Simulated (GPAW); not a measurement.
# Mn pairs in GaAs: coupling against concentration

A nearest pair of Mn atoms sits in cells of GaAs of growing size. How does dilution change its coupling?

Program: GPAW 26.7.0. Level of theory: PBE; plane waves with GPAW's PAW setups, scalar-relativistic. Results are calculated unless marked as measured.

### 1. The starting structure

It takes space group P-4m2 (No. 115, tetragonal). Conventional cell: a = 3.997 Å, b = 3.997 Å, c = 16.959 Å, α = 90.00°, β = 90.00°, γ = 90.00°. Nearest to Mn lie 4 As at 2.45 Å. Nearest to As lie 2 Mn at 2.45 Å and 2 Ga at 2.45 Å. Nearest to Ga lie 4 As at 2.45 Å. Nearest to As lie 4 Ga at 2.45 Å. Ga has 4 As at 2.45 Å nearest. As has 4 Ga at 2.45 Å nearest. Model cell: substitutional dopants on the host's lattice, its constants typed without a cited source, atoms not relaxed. Farther neighbours are not listed.

This is the first member shown.

### 2. The first member

This run shows input and output; the others differ as the table says.

order1.py

```python
import json
import numpy as np
from ase import Atoms
from ase.parallel import paropen, parprint
from gpaw import GPAW

atoms = Atoms(['Mn', 'As', 'Mn', 'As', 'Ga', 'As', 'Ga', 'As', 'Ga', 'As', 'Ga', 'As', 'Ga', 'As', 'Ga', 'As', 'Ga', 'As', 'Ga', 'As', 'Ga', 'As', 'Ga', 'As'],
    cell=[[16.959, 0.0, 0.0],
         [0.0, 5.653, 0.0],
         [0.0, 0.0, 5.653]],
    scaled_positions=[[0.0, 0.0, 0.0],
         [0.083333, 0.25, 0.25],
         [0.0, 0.5, 0.5],
         [0.083333, 0.75, 0.75],
         [0.166667, 0.0, 0.5],
         [0.25, 0.25, 0.75],
         [0.166667, 0.5, 0.0],
         [0.25, 0.75, 0.25],
         [0.333333, 0.0, 0.0],
         [0.416667, 0.25, 0.25],
         [0.333333, 0.5, 0.5],
         [0.416667, 0.75, 0.75],
         [0.5, 0.0, 0.5],
         [0.583333, 0.25, 0.75],
         [0.5, 0.5, 0.0],
         [0.583333, 0.75, 0.25],
         [0.666667, 0.0, 0.0],
         [0.75, 0.25, 0.25],
         [0.666667, 0.5, 0.5],
         [0.75, 0.75, 0.75],
         [0.833333, 0.0, 0.5],
         [0.916667, 0.25, 0.75],
         [0.833333, 0.5, 0.0],
         [0.916667, 0.75, 0.25]],
    pbc=True,
    magmoms=[4.5, 0.0, 4.5, 0.0, 0.0, 0.0, 0.0, 0.0, 0.0, 0.0, 0.0, 0.0, 0.0, 0.0, 0.0, 0.0, 0.0, 0.0, 0.0, 0.0, 0.0, 0.0, 0.0, 0.0])
atoms.calc = GPAW(mode={'name': 'pw', 'ecut': 450},
    xc='PBE',
    kpts={'size': (2, 5, 5), 'gamma': True},
    occupations={'name': 'fermi-dirac', 'width': 0.05},
    convergence={'density': 1e-05, 'energy': 1e-05},
    maxiter=200,
    mixer={'name': 'pulay', 'beta': 0.05, 'nmaxold': 6, 'weight': 50},
    symmetry={'tolerance': 1e-4},
    txt='order1.txt')
e = atoms.get_potential_energy(force_consistent=True)
res = {'free_energy': e, 'energy_sigma0': atoms.get_potential_energy(), 'fermi_energy': atoms.calc.get_fermi_level()}
res['moments'] = atoms.get_magnetic_moments().tolist()
res['total'] = atoms.get_magnetic_moment()
parprint('site moments (muB):', np.round(res['moments'], 3))
parprint(f"total moment: {res['total']:.3f} muB")
parprint(f'free energy: {e:.6f} eV')
atoms.calc.write('order1.gpw')
with paropen('results.json', 'w') as f:
    json.dump(res, f)
```

On the command line:

```
$ OMP_NUM_THREADS=1 mpirun -n 4 gpaw python order1.py > order1.log
```

Numbers of over 12 decimals in the logs are rounded to 6 here.

The program printed:

```text
site moments (muB): [ 3.609e+00 -6.300e-02  3.609e+00 -6.300e-02  3.100e-02  0.000e+00
  3.100e-02  0.000e+00  3.000e-03 -2.000e-03  3.000e-03 -2.000e-03
  1.000e-03 -2.000e-03  1.000e-03 -2.000e-03  3.000e-03  0.000e+00
  3.000e-03  0.000e+00  3.100e-02 -6.300e-02  3.100e-02 -6.300e-02]
total moment: 8.000 muB
free energy: -110.065649 eV

--- order1.txt ---
Input parameters:
  mode=PW(ecut=450),
  convergence={'density': 1e-05, 'energy': 1e-05},
  kpts=MonkhorstPack(size=(2, 5, 5), gamma=True),
  maxiter=200,
  mixer=Pulay(name='pulay', nmaxold=6, beta=0.05, weight=50, sigma=0.015, g_ss=None),
  occupations=Occupations(name='fermi-dirac', width=0.05),
  symmetry=Symmetry(tolerance=0.0001),
  xc=XC(name='PBE')

Diagonalizing LCAO Hamiltonian
Converting LCAO to pw mode
    .-----------------------------------------.
   /|                                         |
  / |  As            As            As         |
 *  |                                         |
 |  |       As            As            As    |
 |Mn|           Ga             Ga             |
 |  |   Ga    As      Ga    As      Ga    As  |
 |  .-----------------------------------------.
 | / As            As            As          /
 |/       Ga           Ga            Ga     /
 Mn------------Ga------------Ga------------*

Atoms  # Å, Bohr magnetons
|    | symbol |         x |        y |        z |    initial magnetic moments |
|----|--------|-----------|----------|----------|-----------------------------|
|  0 |     Mn |  0.000000 | 0.000000 | 0.000000 | ( 0.0000,  0.0000,  4.5000) |
[...]
Zero:              0.489302
  External:          0.000000
  Xc:             -144.791097
  Entropy:          -0.017622
  Spinorbit:         0.000000
  ----------------------------
  Free energy:    -110.065649
  Extrapolated:   -110.056838

dipole moment: (-76.043833, -84.858894, -84.858894)  # |e|*Ang

Total magnetic moment: (0.000000, 0.000000, 8.000113)

Local magnetic moments
|        x |        y |         z |
|----------|----------|-----------|
| 0.000000 | 0.000000 |  3.609312 |  # Mn   0
| 0.000000 | 0.000000 | -0.062955 |  # As   1
| 0.000000 | 0.000000 |  3.609312 |  # Mn   2
| 0.000000 | 0.000000 | -0.062955 |  # As   3
| 0.000000 | 0.000000 |  0.030736 |  # Ga   4
[...]
| 0.000000 | 0.000000 |  0.030736 |  # Ga  20
| 0.000000 | 0.000000 | -0.062955 |  # As  21
| 0.000000 | 0.000000 |  0.030736 |  # Ga  22
| 0.000000 | 0.000000 | -0.062955 |  # As  23

Fermi level: 4.922
Eigenvalues  # (at kpt = [0.000, 0.000, 0.000])
| band index |      eig [eV] | occ [0-1] |      eig [eV] | occ [0-1] |
|------------|---------------|-----------|---------------|-----------|
|          0 |       -76.364 |     1.000 |       -72.377 |     1.000 |
|        ... |               |           |               |           |
|         52 |         3.031 |     1.000 |         4.085 |     1.000 |
|         53 |         3.031 |     1.000 |         4.228 |     1.000 |
|         54 |         3.069 |     1.000 |         4.515 |     1.000 |
|         55 |         3.096 |     1.000 |         4.515 |     1.000 |
[...]
|         64 |         5.825 |     0.000 |         6.287 |     0.000 |
|         65 |         5.997 |     0.000 |         6.400 |     0.000 |
|         66 |         5.997 |     0.000 |         6.529 |     0.000 |
|        ... |               |           |               |           |
|         81 |         8.292 |     0.000 |         8.575 |     0.000 |

No gap
No difference between direct/indirect transitions


[key lines of the parts left out:]
Converged in 28 steps
```

Wall time 3.6 min (4 MPI ranks of AMD EPYC 7B13 (Zen 3), shared host); peak memory 1.9 GiB; 14 min of CPU time.

After 28 cycles the largest moment stands at 3.61 μB.

### 3. The series

The mesh follows the cell. Each member is run with parallel and with opposed moments. For E = −J e1·e2 with unit vectors, counted once a pair, J = (E_opposed − E_parallel) / 2n, n being the images of the partner at that distance, since the cell repeats. Farther images are folded into J, and in so small a cell they can weigh as much as the nearest, so J is an effective number of this cell and no pair coupling.

```tsv
share of the sites	atoms, n	parallel (eV)	opposed (eV)	opposed less parallel (meV)	J (meV)	mean moment, parallel (μB)	mean moment, opposed (μB)	net moment, parallel (μB a cell)
0.167	24, 4	-110.0656	-109.5969	+468.79	+58.60	3.61	3.35	8.00
0.250	16, 4	-77.1340	-76.6782	+455.79	+56.97	3.61	3.34	8.00
0.500	8, 4	-44.2511	-43.8824	+368.68	+46.09	3.62	3.32	7.96
```

```
share of the sites 0.250: J = +455.79 / (2 × 4) = +56.97 meV
```

### 4. What came out

```yaml
strongest_coupling: +58.60 meV at share of the sites 0.167
parallel_lower_at: 0.167, 0.250, 0.500
opposed_lower_at: no member
```

Parallel moments are lower wherever the coupling is resolved; it is strongest at share of the sites 0.167, +58.60 meV, and stands at +46.09 meV for the last member. Differences under about 1 meV are not resolved, and mesh and smearing were not tested in this series. The atoms were not relaxed, which can shift moments and couplings. The cells are small and neutral, with no compensating defects, so carriers and concentrations exceed those of most samples. Trends hold for the rows shown; the series may have further members. Spin–orbit coupling is left out.

[Logs and program files are shortened in this print: banners, set-up blocks, solver, clock and traceback lines can be left out without a mark of their own.]

[Logs are printed without paths, hosts, clocks, repeated set-up lines and the standing remarks that a program may print on its own settings, such as how far it seeks lower states.]

[Hosts, paths, dates, database ids (printed as entryN), source tags and the programs' standing remarks are cut or masked in the printed files.]

[Where a cell is said to come from a database of computed structures, the database is the Materials Project.]
